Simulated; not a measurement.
**Dielectric response of SrGeO3 (001), GeO2 faces films**

How well do thin perovskite SrGeO3 (001), GeO2 faces films screen a perpendicular field?

Main program and level: unnamed code; plane-wave DFT, PBE, built-in PAW, in the first sound run; inputs show where later runs differ.

**1. The starting structure**

The cell holds 13 atoms: 3 Ge, 8 O and 2 Sr. Its edges and angles: a = 3.800 Å, b = 3.800 Å, c = 25.600 Å, α = 90.0°, β = 90.0°, γ = 90.0°. It derives from SrGeO3 (perovskite SrGeO3). Vacuum lies along c.

**2. Relaxation, 13 atoms, units 2**

The structure is relaxed first, because levels and dipoles at a surface follow the positions of the outer atoms.

File input.yaml:

```yaml
crystal:
  lattice:
    - [3.8, 0.0, 0.0]
    - [0.0, 3.8, 0.0]
    - [0.0, 0.0, 25.6]
  atoms:
    - { symbol: Ge, position: [0.5, 0.5, 0.3515625] }
    - { symbol: O, position: [0.0, 0.5, 0.3515625] }
    - { symbol: O, position: [0.5, 0.0, 0.3515625] }
    - { symbol: Sr, position: [0.0, 0.0, 0.42578125] }
    - { symbol: O, position: [0.5, 0.5, 0.42578125] }
    - { symbol: Ge, position: [0.5, 0.5, 0.5] }
    - { symbol: O, position: [0.0, 0.5, 0.5] }
    - { symbol: O, position: [0.5, 0.0, 0.5] }
    - { symbol: Sr, position: [0.0, 0.0, 0.57421875] }
    - { symbol: O, position: [0.5, 0.5, 0.57421875] }
    - { symbol: Ge, position: [0.5, 0.5, 0.6484375] }
    - { symbol: O, position: [0.0, 0.5, 0.6484375] }
    - { symbol: O, position: [0.5, 0.0, 0.6484375] }
kpoints:
  mp_grid: { grid: [10, 10, 1] }
hamiltonian:
  xc: pbe
scf:
  occupations: { method: fermi_dirac, width: 0.03 }
  convergence: { dr2_threshold: 1.0e-09 }
efield:
  axis: 3
  dipole_correction: true
  ramp_position: 0.97
  ramp_width: 0.06
relax:
  f_tol: 0.003
  max_steps: 100
output:
  eigenvalues: true
  write_potential: true
  write_density: true
  volumetric_format: npy
```

Command:

```
> dft run input.yaml --threads 4 --pin off --max-ram 12288MiB --backend cpu --events-out ev --progress --plain --runs-dir out
```

Numbers of over 12 decimals in the logs are rounded to 6 here.

The log of the run:

```text
Engine: dft, aarch64-unknown-linux-gnu
Pseudopotentials: kind: paw
Pseudopotential: Ge, paw, valence charge 14, recommended cutoff 420 eV (normal), Ge.paw
Pseudopotential: O, paw, valence charge 6, recommended cutoff 420 eV (normal), O.paw
Pseudopotential: Sr, paw, valence charge 10, recommended cutoff 420 eV (normal), Sr.paw
Functional definition: PBE
  parameter kappa = 0.804
  parameter beta = 0.066725
  exchange = pbe_x(kappa = kappa, mu = beta*pi^2/3)
  correlation = pbe_c(beta = beta)
Crystal: 13 atoms, lattice volume = 369.664 Å³
Basis set: ecut = 420 eV, 7229 PW (Γ), exchange–correlation on 54×54×360 points (8 copies of the dense FFT grid, shifted against one another)
Bands: 68, of which v1, the nominal top of the filled ones, is band 55 counted from 1 (54 counted from 0)
Symmetry: 8 space group operations
k-points: 21 of 100
Non-local potential: Ge, projectors of the file, l = 0: 2, l = 1: 2, l = 2: 3, l = 3: 1
Non-local potential: O, projectors of the file, l = 0: 2, l = 1: 2, l = 2: 1
Non-local potential: Sr, projectors of the file, l = 0: 3, l = 1: 2, l = 2: 2
PAW form: soft (Blöchl's): semilocal exchange-correlation on the pseudo side does not see the compensation charge
PAW one-centre angular grid: Ge, 590 points (default); XC on 64 Gauss nodes
PAW one-centre angular grid: O, 110 points (default); XC on 64 Gauss nodes
PAW one-centre angular grid: Sr, 110 points (default); XC on 64 Gauss nodes
Initial density: superposition of atomic densities (neutral atoms: chi_scale 0, normalization atom), corrected by the library's trained network
Initial wavefunctions: pseudopotential atomic-orbital guess
Functional: x = pbe(κ = 0.804, μ = 0.219515), c = pbe(β = 0.066725)
SCF iter   1: F=—  HF=-24516.812105 eV  |F-HF|=—  |Δ(HF+E_count)|=         —  Δρ=2.38e-3  dr2=3.60e-2  ethr=1.77e-3  p=-0.000 e·Å  D=-9.25e-14 V/Å  ΔV_dip=0.00 eV  dr2_dipole=7.63e-10  V_vac-E_F(+/−)=5.46/5.46 eV  ⟨swp⟩=11.7  Hψ=7940  notcnv=0  defer=16
efield: sawtooth ramp at fractional position 0.9700 (set: `efield.ramp_position`, or a place that a band, a saddle search or an elastic batch's reference lends), width 0.0600; the density the first Hamiltonian is built on has a dipole p = -0.000 e·Å; the dipole correction subtracts the counter field D = -9.25e-14 V/Å, which shifts the + side's vacuum level by +0.00 eV against the − side's; the planar-averaged density in the ramp window peaks in size at 6.9e-6 e/Å³
preconditioner: auto → LDOS  [insulator: Δε(μ)=0.109 eV  Ē_g=19.171 eV  σ=0.030 eV  W_gap=0.57  n_scr=70 (ndim 8)  ℏωp=19.9 eV  f_vac=0.584  D(μ)=1.46/eV (n_scr^D=6)  ε∞_Penn≈2.1  β→1.0]
SCF iter   2: F=—  HF=-24516.853084 eV  |F-HF|=—  |Δ(HF+E_count)|=   4.10e-2  Δρ=5.87e-3  dr2=2.14e-1  ethr=3.27e-5  p=0.000 e·Å  D=2.92e-6 V/Å  ΔV_dip=-0.00 eV  dr2_dipole=9.00e-10  V_vac-E_F(+/−)=5.50/5.50 eV  ⟨swp⟩=4.4  Hψ=3452  notcnv=0  defer=153
SCF iter   3: F=—  HF=-24516.813880 eV  |F-HF|=—  |Δ(HF+E_count)|=   3.92e-2  Δρ=7.14e-4  dr2=2.04e-3  ethr=3.27e-5  p=-0.000 e·Å  D=-6.13e-6 V/Å  ΔV_dip=0.00 eV  dr2_dipole=3.76e-9  V_vac-E_F(+/−)=5.52/5.52 eV  ⟨swp⟩=3.9  Hψ=2608  notcnv=0  defer=153
SCF iter   4: F=—  HF=-24516.813423 eV  |F-HF|=—  |Δ(HF+E_count)|=   4.58e-4  Δρ=2.60e-4  dr2=2.61e-4  ethr=1.85e-6  p=-0.000 e·Å  D=-3.32e-6 V/Å  ΔV_dip=0.00 eV  dr2_dipole=5.38e-10  V_vac-E_F(+/−)=5.51/5.51 eV  ⟨swp⟩=2.1  Hψ=2817  notcnv=0  defer=156
SCF iter   5: F=—  HF=-24516.813367 eV  |F-HF|=—  |Δ(HF+E_count)|=   5.57e-5  Δρ=1.45e-4  dr2=6.65e-5  ethr=2.37e-7  p=0.000 e·Å  D=1.32e-6 V/Å  ΔV_dip=-0.00 eV  dr2_dipole=8.42e-12  V_vac-E_F(+/−)=5.51/5.51 eV  ⟨swp⟩=2.5  Hψ=2448  notcnv=0  defer=156
SCF iter   6: F=—  HF=-24516.813231 eV  |F-HF|=—  |Δ(HF+E_count)|=   1.36e-4  Δρ=3.04e-5  dr2=3.45e-6  ethr=6.05e-8  p=-0.000 e·Å  D=-1.01e-7 V/Å  ΔV_dip=0.00 eV  dr2_dipole=1.97e-14  V_vac-E_F(+/−)=5.51/5.51 eV  ⟨swp⟩=2.7  Hψ=2147  notcnv=0  defer=156
SCF iter   7: F=—  HF=-24516.812790 eV  |F-HF|=—  |Δ(HF+E_count)|=   4.41e-4  Δρ=8.34e-6  dr2=1.67e-7  ethr=3.13e-9  p=-0.000 e·Å  D=-4.42e-8 V/Å  ΔV_dip=0.00 eV  dr2_dipole=1.63e-14  V_vac-E_F(+/−)=5.51/5.51 eV  ⟨swp⟩=3.1  Hψ=2446  notcnv=0  defer=156
SCF iter   8: F=—  HF=-24516.812790 eV  |F-HF|=—  |Δ(HF+E_count)|=   2.17e-7  Δρ=1.95e-6  dr2=8.14e-9  ethr=1.52e-10  p=0.000 e·Å  D=3.13e-8 V/Å  ΔV_dip=-0.00 eV  dr2_dipole=2.76e-14  V_vac-E_F(+/−)=5.51/5.51 eV  ⟨swp⟩=2.2  Hψ=2222  notcnv=0  defer=156
iter 9 did not close the SCF: its close was put off until two iterations running show no level that it waits for move by more than its bar (scf_convergence_deferred on its scf_iter line)
SCF iter   9: F=-24516.812791 eV  HF=-24516.812791 eV  |F-HF|=5.14e-8  |Δ(HF+E_count)|=   1.41e-7  Δρ=7.90e-7  dr2=9.28e-10  ethr=1.00e-12  p=0.000 e·Å  D=1.43e-8 V/Å  ΔV_dip=-0.00 eV  dr2_dipole=9.90e-15  V_vac-E_F(+/−)=5.51/5.51 eV  ⟨swp⟩=25.2  Hψ=13534  notcnv=0
iter 10 did not close the SCF: its close was put off until two iterations running show no level that it waits for move by more than its bar (scf_convergence_deferred on its scf_iter line)
SCF iter  10: F=-24516.812791 eV  HF=-24516.812791 eV  |F-HF|=2.67e-9  |Δ(HF+E_count)|=   4.90e-8  Δρ=2.15e-7  dr2=1.08e-10  ethr=1.00e-12  p=-0.000 e·Å  D=-5.62e-9 V/Å  ΔV_dip=0.00 eV  dr2_dipole=1.22e-15  V_vac-E_F(+/−)=5.51/5.51 eV  ⟨swp⟩=11.0  Hψ=9873  notcnv=0
iter 11 did not close the SCF: its close was put off until two iterations running show no level that it waits for move by more than its bar (scf_convergence_deferred on its scf_iter line)
SCF iter  11: F=-24516.812791 eV  HF=-24516.812791 eV  |F-HF|=3.02e-10  |Δ(HF+E_count)|=   2.18e-9  Δρ=6.95e-8  dr2=7.22e-12  ethr=1.00e-12  p=0.000 e·Å  D=3.29e-9 V/Å  ΔV_dip=-0.00 eV  dr2_dipole=2.02e-15  V_vac-E_F(+/−)=5.51/5.51 eV  ⟨swp⟩=8.0  Hψ=8232  notcnv=0
SCF iter  12: F=-24516.812791 eV  HF=-24516.812791 eV  |F-HF|=1.09e-10  |Δ(HF+E_count)|=  2.91e-10  Δρ=1.42e-8  dr2=3.31e-13  ethr=1.00e-12  p=-0.000 e·Å  D=-7.20e-10 V/Å  ΔV_dip=0.00 eV  dr2_dipole=3.62e-17  V_vac-E_F(+/−)=5.51/5.51 eV  ⟨swp⟩=7.5  Hψ=7504  notcnv=0
SCF 1 converged in 12 iterations: F = -24516.812791 eV  dr2 = 3.31e-13
  greatest PAW one-centre occupation: 0.999 electrons in one spin orbital (limit 2), on the Ge atom at site 5 (counted from 0), in its partial waves of l = 2
relax step   1: F+E_penalty+E_count = -24516.81279069 eV  Δ(F+E_penalty+E_count) = +0.000e0 eV  max|allowed force component| = 6.876e-1 eV/Å  Δτ_max = 0.0000 Å  (12 SCF iters, accepted)
Initial density: handed on by an earlier stage of this run
[...]
SCF 3 converged in 11 iterations: F = -24516.921986 eV  dr2 = 2.14e-12
relax step   3: F+E_penalty+E_count = -24516.92198635 eV  Δ(F+E_penalty+E_count) = -6.590e-2 eV  max|allowed force component| = 2.499e-1 eV/Å  Δτ_max = 0.0403 Å  (11 SCF iters, accepted)
[...]
relax step   4: F+E_penalty+E_count = -24516.93100668 eV  Δ(F+E_penalty+E_count) = -9.020e-3 eV  max|allowed force component| = 1.422e-1 eV/Å  Δτ_max = 0.0236 Å  (12 SCF iters, accepted)
[...]
relax step   5: F+E_penalty+E_count = -24516.93242477 eV  Δ(F+E_penalty+E_count) = -1.418e-3 eV  max|allowed force component| = 2.514e-2 eV/Å  Δτ_max = 0.0093 Å  (10 SCF iters, accepted)
[...]
relax step   6: F+E_penalty+E_count = -24516.93247129 eV  Δ(F+E_penalty+E_count) = -4.652e-5 eV  max|allowed force component| = 9.987e-3 eV/Å  Δτ_max = 0.0013 Å  (9 SCF iters, accepted)
SCF iter   1: F=—  HF=-24516.932952 eV  |F-HF|=—  |Δ(HF+E_count)|=         —  Δρ=4.65e-5  dr2=8.93e-6  ethr=7.65e-8  p=-0.000 e·Å  D=-1.48e-9 V/Å  ΔV_dip=0.00 eV  dr2_dipole=5.58e-13  V_vac-E_F(+/−)=5.83/5.83 eV  ⟨swp⟩=2.0  Hψ=2578  notcnv=0
efield: sawtooth ramp at fractional position 0.9700 (set: `efield.ramp_position`, or a place that a band, a saddle search or an elastic batch's reference lends), width 0.0600; the density the first Hamiltonian is built on has a dipole p = -0.000 e·Å; the dipole correction subtracts the counter field D = -1.48e-9 V/Å, which shifts the + side's vacuum level by +0.00 eV against the − side's; the planar-averaged density in the ramp window peaks in size at 5.5e-6 e/Å³
SCF iter   2: F=—  HF=-24516.932483 eV  |F-HF|=—  |Δ(HF+E_count)|=   4.69e-4  Δρ=4.02e-5  dr2=3.32e-5  ethr=8.12e-9  p=-0.000 e·Å  D=-2.47e-8 V/Å  ΔV_dip=0.00 eV  dr2_dipole=4.36e-13  V_vac-E_F(+/−)=5.83/5.83 eV  ⟨swp⟩=3.7  Hψ=3355  notcnv=0  defer=18
SCF iter   3: F=—  HF=-24516.932478 eV  |F-HF|=—  |Δ(HF+E_count)|=   5.32e-6  Δρ=2.13e-5  dr2=3.46e-6  ethr=8.12e-9  p=0.000 e·Å  D=9.29e-9 V/Å  ΔV_dip=-0.00 eV  dr2_dipole=1.36e-13  V_vac-E_F(+/−)=5.83/5.83 eV  ⟨swp⟩=3.7  Hψ=2769  notcnv=0  defer=18
SCF iter   4: F=—  HF=-24516.932477 eV  |F-HF|=—  |Δ(HF+E_count)|=   6.60e-7  Δρ=4.54e-6  dr2=9.26e-8  ethr=3.15e-9  p=0.000 e·Å  D=1.31e-8 V/Å  ΔV_dip=-0.00 eV  dr2_dipole=1.21e-13  V_vac-E_F(+/−)=5.83/5.83 eV  ⟨swp⟩=2.0  Hψ=1886  notcnv=0  defer=18
SCF iter   5: F=—  HF=-24516.932477 eV  |F-HF|=—  |Δ(HF+E_count)|=   5.03e-9  Δρ=1.23e-6  dr2=4.29e-9  ethr=8.42e-11  p=-0.000 e·Å  D=-1.14e-9 V/Å  ΔV_dip=0.00 eV  dr2_dipole=1.43e-14  V_vac-E_F(+/−)=5.83/5.83 eV  ⟨swp⟩=2.8  Hψ=2288  notcnv=0  defer=18
SCF iter   6: F=—  HF=-24516.932477 eV  |F-HF|=—  |Δ(HF+E_count)|=  8.59e-10  Δρ=6.09e-7  dr2=1.54e-9  ethr=1.00e-12  p=0.000 e·Å  D=2.23e-9 V/Å  ΔV_dip=-0.00 eV  dr2_dipole=6.59e-15  V_vac-E_F(+/−)=5.83/5.83 eV  ⟨swp⟩=14.3  Hψ=11262  notcnv=0
iter 7 did not close the SCF: its close was put off until two iterations running show no level that it waits for move by more than its bar (scf_convergence_deferred on its scf_iter line)
SCF iter   7: F=-24516.932477 eV  HF=-24516.932477 eV  |F-HF|=9.09e-11  |Δ(HF+E_count)|=  2.18e-11  Δρ=2.41e-7  dr2=1.73e-10  ethr=1.00e-12  p=0.000 e·Å  D=1.69e-9 V/Å  ΔV_dip=-0.00 eV  dr2_dipole=1.42e-15  V_vac-E_F(+/−)=5.83/5.83 eV  ⟨swp⟩=10.0  Hψ=9565  notcnv=0
SCF iter   8: F=-24516.932477 eV  HF=-24516.932477 eV  |F-HF|=1.82e-11  |Δ(HF+E_count)|=  6.91e-11  Δρ=6.27e-8  dr2=8.44e-12  ethr=1.00e-12  p=0.000 e·Å  D=8.83e-10 V/Å  ΔV_dip=-0.00 eV  dr2_dipole=3.64e-16  V_vac-E_F(+/−)=5.83/5.83 eV  ⟨swp⟩=8.4  Hψ=8475  notcnv=0
SCF 7 converged in 8 iterations: F = -24516.932477 eV  dr2 = 8.44e-12
relax step   7: F+E_penalty+E_count = -24516.93247686 eV  Δ(F+E_penalty+E_count) = -5.568e-6 eV  max|allowed force component| = 1.142e-3 eV/Å  Δτ_max = 0.0006 Å  (8 SCF iters, accepted)
WARN: The output density's exchange-correlation potential varies sharply where the density is thin. Do not read a vacuum level from v_tot or v_xc, or from such a field of the output density. On a cell that repeats whose density bears no net charge and no dipole along the vacuum's axis use v_es (v_loc + v_h of the components); under efield.dipole_correction with no amplitude use v_es + v_field, which holds any externa [...]
SCF converged after 8 iterations
Free energy (F): -24516.932477 eV
Harris-Foulkes:  -24516.932477 eV  (|F-HF|=1.82e-11)
Internal energy: -24516.928307 eV  (E = F + TS)
E sigma→0 (E₀):  -24516.930392 eV
Entropy (-TS):   -0.004169 eV (-0.321 meV/atom)
Fermi energy:    0.478481 eV
Dipole field:    D = -0.000000 V/Å  (p = -0.000000 e·Å, saw-weighted, corrected)
Work function:   Φ+ = 5.8292 eV   Φ− = 5.8292 eV
Levels:          The Fermi level and band energies are counted from a zero that moves with the ramp; work functions are not
--- Per-component energies (eV) ---
  E_band       = -1446.075374
  E_kinetic    = 2233.650189
  E_local      = -130433.594076  (includes V_loc(G=0)·N_el)
  E_nonlocal   = 2062.132144
  E_hartree    = 63650.877382
  E_xc         = -1163.172252
  E_vxc        = -1272.073871  (∫ρ·V_xc dr)
  E_paw        = -12733.401411  (= ΣΔE_a)
  E_vpaw       = -1337.965610  (= ΣTr[D̂ρ^β])
  E_aug_tail   = 0.021017  (compensation charges beyond the density's cutoff)
  E_efield     = 0.000000  (sawtooth field / dipole correction)
  E_vefield    = 0.000000  (∫n·V_field dr)
  E_ewald      = 51866.558699
  E_smearing   = -0.004169  (= −TS)
  E_closure    = -0.000000  (closes the sum)
  Σ components = -24516.932477   (vs F -24516.932477, Δ=0.00e0)
--- Forces (eV/Å), atoms counted from 1 ---
  atom   1  Ge     0.00000000    -0.00000000     0.00114226
  atom   2  O      0.00000000     0.00000000    -0.00013740
  atom   3  O     -0.00000000     0.00000000    -0.00013740
  atom   4  Sr     0.00000000     0.00000000     0.00034008
  atom   5  O     -0.00000000    -0.00000000    -0.00110601
  atom   6  Ge     0.00000000    -0.00000000     0.00000003
  atom   7  O     -0.00000000     0.00000000    -0.00000003
  atom   8  O     -0.00000000    -0.00000000    -0.00000003
  atom   9  Sr    -0.00000000    -0.00000000    -0.00034006
  atom  10  O      0.00000000    -0.00000000     0.00110603
  atom  11  Ge    -0.00000000     0.00000000    -0.00114231
  atom  12  O     -0.00000000     0.00000000     0.00013742
  atom  13  O      0.00000000    -0.00000000     0.00013742
  max |Σ_I F_I| component: 5.76e-9 eV/Å
--- Band table (eV; the first three rows and the last of 21) ---
  k-point 0: bands = [... 51 lower, -0.5444, -0.5444, -0.5010, -0.5010, -0.4013, 0.7168, 2.6812, 5.7372, ... 9 higher]
  k-point 1: bands = [... 51 lower, -0.7720, -0.6072, -0.5754, -0.5604, 0.2967, 0.9391, 2.8127, 5.8338, ... 9 higher]
  k-point 2: bands = [... 51 lower, -0.7984, -0.7759, -0.7199, -0.6754, 1.3080, 1.5906, 3.2237, 6.1120, ... 9 higher]
  k-point 20: bands = [... 51 lower, -0.3428, 0.1429, 0.5749, 0.5773, 4.3313, 4.4940, 6.5164, 6.5164, ... 9 higher]
--- Relaxed structure (7 steps of the walk, 7 accepted, 0 SCFs on fresh bases) ---
  F+E_penalty+E_count = -24516.93247686 eV   max|allowed force component| = 1.142e-3 eV/Å
  atoms:
    - { symbol: Ge, position: [0.500000, 0.500000, 0.350360] }
    - { symbol: O, position: [-5.761419215957907e-18, 0.500000, 0.347161] }
    - { symbol: O, position: [0.500000, 0, 0.347161] }
    - { symbol: Sr, position: [-5.382917267466941e-18, 0, 0.421669] }
    - { symbol: O, position: [0.500000, 0.500000, 0.423772] }
    - { symbol: Ge, position: [0.500000, 0.500000, 0.500000] }
    - { symbol: O, position: [0, 0.500000, 0.500000] }
    - { symbol: O, position: [0.500000, 0, 0.500000] }
    - { symbol: Sr, position: [5.3829171644217826e-18, 0, 0.578331] }
    - { symbol: O, position: [0.500000, 0.500000, 0.576228] }
    - { symbol: Ge, position: [0.500000, 0.500000, 0.649640] }
    - { symbol: O, position: [5.761419092985974e-18, 0.500000, 0.652839] }
    - { symbol: O, position: [0.500000, 0, 0.652839] }
```

Wall time 3.1 min (4 threads of Arm Neoverse V1, shared host); peak memory 1 GiB.

The steps of the relaxation:

```
step  energy less that of the first step (eV)  largest force component (eV/Å)
   1                                   0.0000                          0.6876
   2                                  -0.0433                          0.8632
   3                                  -0.1092                          0.2499
   4                                  -0.1182                          0.1422
   5                                  -0.1196                          0.0251
   6                                  -0.1197                          0.0100
   7                                  -0.1197                          0.0011
```

The run keeps the 8 symmetry operations that it works with, so distortions that break them were not tested.

The atoms that moved most (Å):

```
atom     dx     dy      dz  length
  O2  0.000  0.000  -0.113   0.113
  O3  0.000  0.000  -0.113   0.113
 O13  0.000  0.000   0.113   0.113
 O12  0.000  0.000   0.113   0.113
 Sr4  0.000  0.000  -0.105   0.105
 Sr9  0.000  0.000   0.105   0.105
 O10  0.000  0.000   0.051   0.051
  O5  0.000  0.000  -0.051   0.051
```

This step gave:

```
energy at zero smearing   : -24516.9304 eV
work function, upper face : 5.829 eV
dipole along the normal   : -3.67e-8 e·Å
```

Running mean over 3.8 Å of the planar mean; the ramp of the sawtooth is left out. The electron's electrostatic potential energy less the Fermi level by z:

```
z (Å)  electron's electrostatic potential energy less the Fermi level (eV)
  3.0                                                                 5.83
  3.5                                                                 5.83
  4.0                                                                 5.83
  4.5                                                                 5.83
  5.0                                                                 5.82
  5.5                                                                 5.80
  6.0                                                                 5.70
  6.5                                                                 5.10
  7.0                                                                 3.20
  7.5                                                                 1.15
  8.0                                                               0.0481
  8.5                                                                -1.29
  9.0                                                                -4.01
  9.5                                                                -6.23
 10.0                                                                -6.94
 10.5                                                                -7.01
 11.0                                                                -7.01
 11.5                                                                -7.21
 12.0                                                                -7.09
 12.5                                                                -6.49
 13.0                                                                -6.39
 13.5                                                                -7.02
 14.0                                                                -7.21
 14.5                                                                -7.05
 15.0                                                                -6.99
 15.5                                                                -7.00
 16.0                                                                -6.45
 16.5                                                                -4.59
 17.0                                                                -1.74
 17.5                                                               -0.137
 18.0                                                                0.870
 18.5                                                                 2.73
 19.0                                                                 4.82
 19.5                                                                 5.65
 20.0                                                                 5.79
 20.5                                                                 5.82
 21.0                                                                 5.83
 21.5                                                                 5.83
 22.0                                                                 5.83
 22.5                                                                 5.83
```

The relaxation took 7 steps and lowered the energy by 0.12 eV; the largest force on the free atoms ends at 0.0011 eV/Å.

The work function of the upper face is 5.83 eV.

(Continued in part 2 of 5.)

[Logs are printed without paths, hosts, clocks, repeated set-up lines and the standing remarks that a program may print on its own settings, such as how far it seeks lower states.]

[Hosts, paths, dates, database ids (printed as entryN), source tags and the programs' standing remarks are cut or masked in the printed files.]

[Maps of the electrostatic potential energy from the program leave out the sawtooth potential of an applied field or a dipole correction, so their vacuum need not be flat; planar profiles and work functions include it.]
